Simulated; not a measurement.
# Pulling apart: C2, between Pt (111) faces with pyramids, part 3 of 6

Aim: conductance and force as the electrodes are drawn apart.

DFT PBE, plane waves, PAW; relaxation of a junction, electrodes held but for their tips (the session's first sound run).

So far, conductance of the junction (G₀): step 3 (transmission, displacement 0 Å) 0.762.

## Step 5: Transmission, displacement 0.3 Å

This step: DFT PBE, plane waves, PAW; transmission of a junction between electrodes.

The transmission is computed for this geometry in the same way.

input.yaml

```yaml
crystal:
  lattice:
    - [8.4216417639, 0.0, 0.0]
    - [4.210820882, 7.2933557091, 0.0]
    - [0.0, 0.0, 25.8858338385]
  atoms:
    - { symbol: Pt, position: [0.722222222, 0.722222222, 0.0] }
    - { symbol: Pt, position: [0.722222222, 0.055555556, 0.0] }
    - { symbol: Pt, position: [0.722222222, 0.388888889, 0.0] }
    - { symbol: Pt, position: [0.055555556, 0.722222222, 0.0] }
    - { symbol: Pt, position: [0.0555555557, 0.0555555557, 0.0] }
    - { symbol: Pt, position: [0.0555555557, 0.3888888887, 0.0] }
    - { symbol: Pt, position: [0.388888889, 0.722222222, 0.0] }
    - { symbol: Pt, position: [0.3888888887, 0.0555555557, 0.0] }
    - { symbol: Pt, position: [0.388888889, 0.388888889, 0.0] }
    - { symbol: Pt, position: [0.8333333333, 0.8333333333, 0.08854575] }
    - { symbol: Pt, position: [0.833333333, 0.166666667, 0.08854575] }
    - { symbol: Pt, position: [0.833333333, 0.5, 0.08854575] }
    - { symbol: Pt, position: [0.166666667, 0.833333333, 0.08854575] }
    - { symbol: Pt, position: [0.1666666667, 0.1666666667, 0.08854575] }
    - { symbol: Pt, position: [0.166666667, 0.5, 0.08854575] }
    - { symbol: Pt, position: [0.5, 0.833333333, 0.08854575] }
    - { symbol: Pt, position: [0.5, 0.166666667, 0.08854575] }
    - { symbol: Pt, position: [0.5, 0.5, 0.08854575] }
    - { symbol: Pt, position: [0.9444444443, 0.9444444443, 0.1770915] }
    - { symbol: Pt, position: [0.944444444, 0.277777778, 0.1770915] }
    - { symbol: Pt, position: [0.9444444443, 0.6111111113, 0.1770915] }
    - { symbol: Pt, position: [0.277777778, 0.944444444, 0.1770915] }
    - { symbol: Pt, position: [0.277777778, 0.277777778, 0.1770915] }
    - { symbol: Pt, position: [0.277777778, 0.611111111, 0.1770915] }
    - { symbol: Pt, position: [0.6111111113, 0.9444444443, 0.1770915] }
    - { symbol: Pt, position: [0.611111111, 0.277777778, 0.1770915] }
    - { symbol: Pt, position: [0.611111111, 0.611111111, 0.1770915] }
    - { symbol: Pt, position: [0.3947446997, 0.3947446997, 0.263241818] }
    - { symbol: Pt, position: [0.7105106006, 0.3947446997, 0.263241818] }
    - { symbol: Pt, position: [0.3947446997, 0.7105106006, 0.263241818] }
    - { symbol: Pt, position: [0.5, 0.5, 0.3544936754] }
    - { symbol: C, position: [0.5, 0.5, 0.4302316718] }
    - { symbol: C, position: [0.5, 0.5, 0.4812225782] }
    - { symbol: Pt, position: [0.5, 0.5, 0.5569605746] }
    - { symbol: Pt, position: [0.6052553003, 0.6052553003, 0.648212432] }
    - { symbol: Pt, position: [0.2894893994, 0.6052553003, 0.648212432] }
    - { symbol: Pt, position: [0.6052553003, 0.2894893994, 0.648212432] }
    - { symbol: Pt, position: [0.388888889, 0.388888889, 0.73436275] }
    - { symbol: Pt, position: [0.388888889, 0.722222222, 0.73436275] }
    - { symbol: Pt, position: [0.3888888887, 0.0555555557, 0.73436275] }
    - { symbol: Pt, position: [0.722222222, 0.388888889, 0.73436275] }
    - { symbol: Pt, position: [0.722222222, 0.722222222, 0.73436275] }
    - { symbol: Pt, position: [0.722222222, 0.055555556, 0.73436275] }
    - { symbol: Pt, position: [0.0555555557, 0.3888888887, 0.73436275] }
    - { symbol: Pt, position: [0.055555556, 0.722222222, 0.73436275] }
    - { symbol: Pt, position: [0.0555555557, 0.0555555557, 0.73436275] }
    - { symbol: Pt, position: [0.5, 0.5, 0.8229085] }
    - { symbol: Pt, position: [0.5, 0.833333333, 0.8229085] }
    - { symbol: Pt, position: [0.5, 0.166666667, 0.8229085] }
    - { symbol: Pt, position: [0.833333333, 0.5, 0.8229085] }
    - { symbol: Pt, position: [0.8333333333, 0.8333333333, 0.8229085] }
    - { symbol: Pt, position: [0.833333333, 0.166666667, 0.8229085] }
    - { symbol: Pt, position: [0.166666667, 0.5, 0.8229085] }
    - { symbol: Pt, position: [0.166666667, 0.833333333, 0.8229085] }
    - { symbol: Pt, position: [0.1666666667, 0.1666666667, 0.8229085] }
    - { symbol: Pt, position: [0.611111111, 0.611111111, 0.91145425] }
    - { symbol: Pt, position: [0.6111111113, 0.9444444443, 0.91145425] }
    - { symbol: Pt, position: [0.611111111, 0.277777778, 0.91145425] }
    - { symbol: Pt, position: [0.9444444443, 0.6111111113, 0.91145425] }
    - { symbol: Pt, position: [0.9444444443, 0.9444444443, 0.91145425] }
    - { symbol: Pt, position: [0.944444444, 0.277777778, 0.91145425] }
    - { symbol: Pt, position: [0.277777778, 0.611111111, 0.91145425] }
    - { symbol: Pt, position: [0.277777778, 0.944444444, 0.91145425] }
    - { symbol: Pt, position: [0.277777778, 0.277777778, 0.91145425] }
kpoints:
  mp_grid: { grid: [4, 4, 1] }
scf:
  occupations: { method: fermi_dirac, width: 0.1 }
hamiltonian:
  xc: pbe
output:
  transmission:
    leads: [[55, 0]]
    e_range: [-0.42, 0.42]
    de: 0.035
    kmesh: [4, 4]
  write_potential: true
  write_density: true
  volumetric_format: npy
```

Started as:

```sh
$ dft run input.yaml --threads 8 --pin off --max-ram 49152MiB --backend cuda --events-out ev --progress --plain --runs-dir out
```

Numbers of over 12 decimals in the logs are rounded to 6 here.

What it wrote:

```text
[...]
GPU FFT provider: cuFFT
GPU libraries: cuBLAS 13.8.2, cuFFT 12.4.0, cuSOLVER 12.3.4
Crystal: 64 atoms, lattice volume = 1589.960 Å³
Basis set: ecut = 420 eV, 30969 PW (Γ)
Bands: 675, of which v1, the nominal top of the filled ones, is band 562 counted from 1 (561 counted from 0)
Symmetry: 12 space group operations
[...]
k-points: 4 of 16
[...]
GPU buffer pool allocated for 648000 grid points (all kernels)
[...]
SCF iter   1: F=—  HF=-776910.296704 eV  |F-HF|=—  |Δ(HF+E_count)|=         —  Δρ=2.00e-2  dr2=1.36e2  ethr=1.77e-3  ⟨swp⟩=6.8  Hψ=9830  notcnv=0  defer=181
[...]
SCF iter  12: F=-776909.356977 eV  HF=-776909.356977 eV  |F-HF|=6.20e-8  |Δ(HF+E_count)|=   1.42e-8  Δρ=1.22e-6  dr2=6.87e-8  ethr=8.90e-12  ⟨swp⟩=12.2  Hψ=9074  notcnv=0
SCF 1 converged in 12 iterations: F = -776909.356977 eV  dr2 = 6.87e-8
[...]
transmission: 21 of 180 steps passed
transmission: 36 of 180 steps passed
[...]
transmission: 180 of 180 steps passed
[...]
SCF converged after 12 iterations
Free energy (F): -776909.356977 eV
[...]
Internal energy: -776905.625974 eV  (E = F + TS)
E sigma→0 (E₀):  -776907.491475 eV
Entropy (-TS):   -3.731003 eV (-58.297 meV/atom)
Fermi energy:    11.400646 eV
[...]
--- Band table (eV) ---
  k-point 0: bands = [... 558 lower, 11.0462, 11.0772, 11.0772, 11.1216, 11.1294, 11.1294, 11.1487, 11.1487, ... 109 higher]
  k-point 1: bands = [... 558 lower, 11.2977, 11.3037, 11.3075, 11.3228, 11.3406, 11.3569, 11.3691, 11.3856, ... 109 higher]
  k-point 2: bands = [... 558 lower, 11.3913, 11.4300, 11.4374, 11.4397, 11.4648, 11.4973, 11.5124, 11.5271, ... 109 higher]
  k-point 3: bands = [... 558 lower, 11.3592, 11.3655, 11.3999, 11.4573, 11.4575, 11.4881, 11.4924, 11.5074, ... 109 higher]
--- Transmission ---
  basis      : 547 plane waves across, 45 finite elements along
  points     : 4, standing for a mesh of 4 x 4
  on the GPU : 4 of these points
[...]
filled         : 29.9 meV over the level at which it is neutral
    channels       : 1.418750e1 a spin
[...]
junction   : crystal 0 to crystal 0, -0.45 to 23.15 Å
    transmission   : 7.448845e-1 a spin
[...]
resistance     : 8.7116e-3 Ω µm² beyond half of each lead's own
```

Elapsed: 3.2 min, on 1 × NVIDIA H100 80GB HBM3 with 8 threads of AMD EPYC 7R13 (Zen 3), shared host; peak memory 4.1 GiB.

This step gave:

- energy at zero smearing: -776907.4915 eV
- transmission at the energy nearest the Fermi level, one spin: 0.7449
- step of the lead's Hamiltonian: 62.3 meV
- conductance of the junction: 0.8555 G₀
- conductance of the bulk lead, a 3×3 cell, mean over the mesh: 14.64 G₀
- channels of the bulk lead, one spin, mean over the mesh: 14.19

The transmission, one spin by energy, zero at the Fermi level:

```csv
energy (eV),"transmission, one spin"
-0.420,1.42
-0.385,1.65
-0.350,1.86
-0.315,1.97
-0.245,1.55
-0.210,1.41
-0.175,1.37
-0.140,1.23
-0.105,0.983
-0.070,1.06
-0.035,0.764
0.000,0.745
0.035,0.852
0.070,1.07
0.105,1.46
0.140,1.88
0.175,1.68
0.210,1.11
0.245,0.788
0.315,0.547
0.350,0.481
0.385,0.429
0.420,0.388
```

The conductance is 0.856 G₀. The conductance is 1.1 times that of the last run that gave one. The lead's Hamiltonian steps by 62.3 meV, which the program calls too much for a lead. The largest term of the program's error estimate is over 1000 %, from the steps of its leads' Hamiltonians or their offsets.

## Step 6: Relaxation of the scattering region, displacement 0.6 Å

This step: DFT PBE, plane waves, PAW; relaxation of a junction, electrodes held but for their tips.

The electrodes are moved to a displacement of 0.6 Å, starting from the last relaxed geometry, with the added length put in thirds behind each tip atom and into one gap between the tips; the free atoms then relax.

The cell differs from the one that the last finished run ended in (c 25.886 → 26.186 Å).

input.yaml

```yaml
crystal:
  lattice:
    - [8.4216417639, 0.0, 0.0]
    - [4.210820882, 7.2933557091, 0.0]
    - [0.0, 0.0, 26.1858338385]
  atoms:
    - { symbol: Pt, position: [0.722222222, 0.722222222, 0.0] }
    - { symbol: Pt, position: [0.722222222, 0.055555556, 0.0] }
    - { symbol: Pt, position: [0.722222222, 0.388888889, 0.0] }
    - { symbol: Pt, position: [0.055555556, 0.722222222, 0.0] }
    - { symbol: Pt, position: [0.055555556, 0.055555556, 0.0] }
    - { symbol: Pt, position: [0.055555556, 0.388888889, 0.0] }
    - { symbol: Pt, position: [0.388888889, 0.722222222, 0.0] }
    - { symbol: Pt, position: [0.388888889, 0.055555556, 0.0] }
    - { symbol: Pt, position: [0.388888889, 0.388888889, 0.0] }
    - { symbol: Pt, position: [0.833333333, 0.833333333, 0.087531319] }
    - { symbol: Pt, position: [0.833333333, 0.166666667, 0.087531319] }
    - { symbol: Pt, position: [0.833333333, 0.5, 0.087531319] }
    - { symbol: Pt, position: [0.166666667, 0.833333333, 0.087531319] }
    - { symbol: Pt, position: [0.166666667, 0.166666667, 0.087531319] }
    - { symbol: Pt, position: [0.166666667, 0.5, 0.087531319] }
    - { symbol: Pt, position: [0.5, 0.833333333, 0.087531319] }
    - { symbol: Pt, position: [0.5, 0.166666667, 0.087531319] }
    - { symbol: Pt, position: [0.5, 0.5, 0.087531319] }
    - { symbol: Pt, position: [0.944444444, 0.944444444, 0.175062638] }
    - { symbol: Pt, position: [0.944444444, 0.277777778, 0.175062638] }
    - { symbol: Pt, position: [0.944444444, 0.611111111, 0.175062638] }
    - { symbol: Pt, position: [0.277777778, 0.944444444, 0.175062638] }
    - { symbol: Pt, position: [0.277777778, 0.277777778, 0.175062638] }
    - { symbol: Pt, position: [0.277777778, 0.611111111, 0.175062638] }
    - { symbol: Pt, position: [0.611111111, 0.944444444, 0.175062638] }
    - { symbol: Pt, position: [0.611111111, 0.277777778, 0.175062638] }
    - { symbol: Pt, position: [0.611111111, 0.611111111, 0.175062638] }
    - { symbol: Pt, position: [0.3947447, 0.3947447, 0.260225968] }
    - { symbol: Pt, position: [0.710510601, 0.3947447, 0.260225968] }
    - { symbol: Pt, position: [0.3947447, 0.710510601, 0.260225968] }
    - { symbol: Pt, position: [0.5, 0.5, 0.35425125] }
    - { symbol: C, position: [0.5, 0.5, 0.429121549] }
    - { symbol: C, position: [0.5, 0.5, 0.483347132] }
    - { symbol: Pt, position: [0.5, 0.5, 0.558217431] }
    - { symbol: Pt, position: [0.6052553, 0.6052553, 0.652242713] }
    - { symbol: Pt, position: [0.289489399, 0.6052553, 0.652242713] }
    - { symbol: Pt, position: [0.6052553, 0.289489399, 0.652242713] }
    - { symbol: Pt, position: [0.388888889, 0.388888889, 0.737406043] }
    - { symbol: Pt, position: [0.388888889, 0.722222222, 0.737406043] }
    - { symbol: Pt, position: [0.388888889, 0.055555556, 0.737406043] }
    - { symbol: Pt, position: [0.722222222, 0.388888889, 0.737406043] }
    - { symbol: Pt, position: [0.722222222, 0.722222222, 0.737406043] }
    - { symbol: Pt, position: [0.722222222, 0.055555556, 0.737406043] }
    - { symbol: Pt, position: [0.055555556, 0.388888889, 0.737406043] }
    - { symbol: Pt, position: [0.055555556, 0.722222222, 0.737406043] }
    - { symbol: Pt, position: [0.055555556, 0.055555556, 0.737406043] }
    - { symbol: Pt, position: [0.5, 0.5, 0.824937362] }
    - { symbol: Pt, position: [0.5, 0.833333333, 0.824937362] }
    - { symbol: Pt, position: [0.5, 0.166666667, 0.824937362] }
    - { symbol: Pt, position: [0.833333333, 0.5, 0.824937362] }
    - { symbol: Pt, position: [0.833333333, 0.833333333, 0.824937362] }
    - { symbol: Pt, position: [0.833333333, 0.166666667, 0.824937362] }
    - { symbol: Pt, position: [0.166666667, 0.5, 0.824937362] }
    - { symbol: Pt, position: [0.166666667, 0.833333333, 0.824937362] }
    - { symbol: Pt, position: [0.166666667, 0.166666667, 0.824937362] }
    - { symbol: Pt, position: [0.611111111, 0.611111111, 0.912468681] }
    - { symbol: Pt, position: [0.611111111, 0.944444444, 0.912468681] }
    - { symbol: Pt, position: [0.611111111, 0.277777778, 0.912468681] }
    - { symbol: Pt, position: [0.944444444, 0.611111111, 0.912468681] }
    - { symbol: Pt, position: [0.944444444, 0.944444444, 0.912468681] }
    - { symbol: Pt, position: [0.944444444, 0.277777778, 0.912468681] }
    - { symbol: Pt, position: [0.277777778, 0.611111111, 0.912468681] }
    - { symbol: Pt, position: [0.277777778, 0.944444444, 0.912468681] }
    - { symbol: Pt, position: [0.277777778, 0.277777778, 0.912468681] }
kpoints:
  mp_grid: { grid: [2, 2, 1] }
scf:
  occupations: { method: fermi_dirac, width: 0.1 }
hamiltonian:
  xc: pbe
relax:
  constraints:
    - { sites: [0, 1, 2, 3, 4, 5, 6, 7, 8, 9, 10, 11, 12, 13, 14, 15, 16, 17, 18, 19, 20, 21, 22, 23, 24, 25, 26, 37, 38, 39, 40, 41, 42, 43, 44, 45, 46, 47, 48, 49, 50, 51, 52, 53, 54, 55, 56, 57, 58, 59, 60, 61, 62, 63] }
  f_tol: 0.05
  max_steps: 45
```

What it wrote:

```text
[...]
GPU FFT provider: cuFFT
GPU libraries: cuBLAS 13.8.2, cuFFT 12.4.0, cuSOLVER 12.3.4
Crystal: 64 atoms, lattice volume = 1608.387 Å³
Basis set: ecut = 420 eV, 31341 PW (Γ), exchange–correlation on 120×120×360 points (8 copies of the dense FFT grid, shifted against one another)
Bands: 675, of which v1, the nominal top of the filled ones, is band 562 counted from 1 (561 counted from 0)
Symmetry: 12 space group operations
[...]
- { symbol: Pt, position: [0.388888889, 0.722222, 0.0] }
    - { symbol: Pt, position: [0.388889, 0.055556, 0.0] }
[...]
- { symbol: C, position: [0.500000, 0.500000, 0.430905] }
    - { symbol: C, position: [0.500000, 0.500000, 0.481563] }
[...]
- { symbol: Pt, position: [0.944444444, 0.277777778, 0.912469] }
    - { symbol: Pt, position: [0.277777778, 0.611111, 0.912469] }
    - { symbol: Pt, position: [0.277777778, 0.944444, 0.912469] }
    - { symbol: Pt, position: [0.277778, 0.277778, 0.912469] }
[key lines of the parts left out:]
SCF converged after 8 iterations
Free energy (F): -776910.744879 eV
Fermi energy:    11.175935 eV
```

The job ended after 6.9 s (1 × NVIDIA H100 80GB HBM3 with 8 threads; peak memory 1.4 GiB).

Relaxation path:

```csv
step,energy less that of the first step (eV),largest force component (eV/Å)
1,0.0000,2.7750
2,-0.1242,1.5502
3,-0.1535,0.3172
4,-0.1587,0.0565
5,-0.1590,0.0194
```

The run keeps the 12 symmetry operations that it works with, so distortions that break them were not tested.

The atoms that moved most (Å):

```csv
atom,dx,dy,dz,length
C33,0.000,0.000,-0.047,0.047
C32,0.000,0.000,0.047,0.047
Pt34,0.000,0.000,-0.034,0.034
Pt31,0.000,0.000,0.034,0.034
Pt36,0.004,-0.002,-0.015,0.016
Pt37,0.000,0.005,-0.015,0.016
Pt29,-0.004,0.002,0.015,0.016
Pt30,0.000,-0.005,0.015,0.016
```

The largest force component on a free atom ends at 0.019 eV/Å, under the limit of 0.05. The apex atoms end 5.27 Å apart, and their nearest bridge atoms lie at 1.97 Å (Pt–C) and 1.97 Å (Pt–C).

(Part 3 of 6 ends here.)

[Logs are printed without paths, hosts, clocks, repeated set-up lines and the standing remarks that a program may print on its own settings, such as how far it seeks lower states.]

[Hosts, paths, dates, database ids (printed as entryN), source tags and the programs' standing remarks are cut or masked in the printed files.]
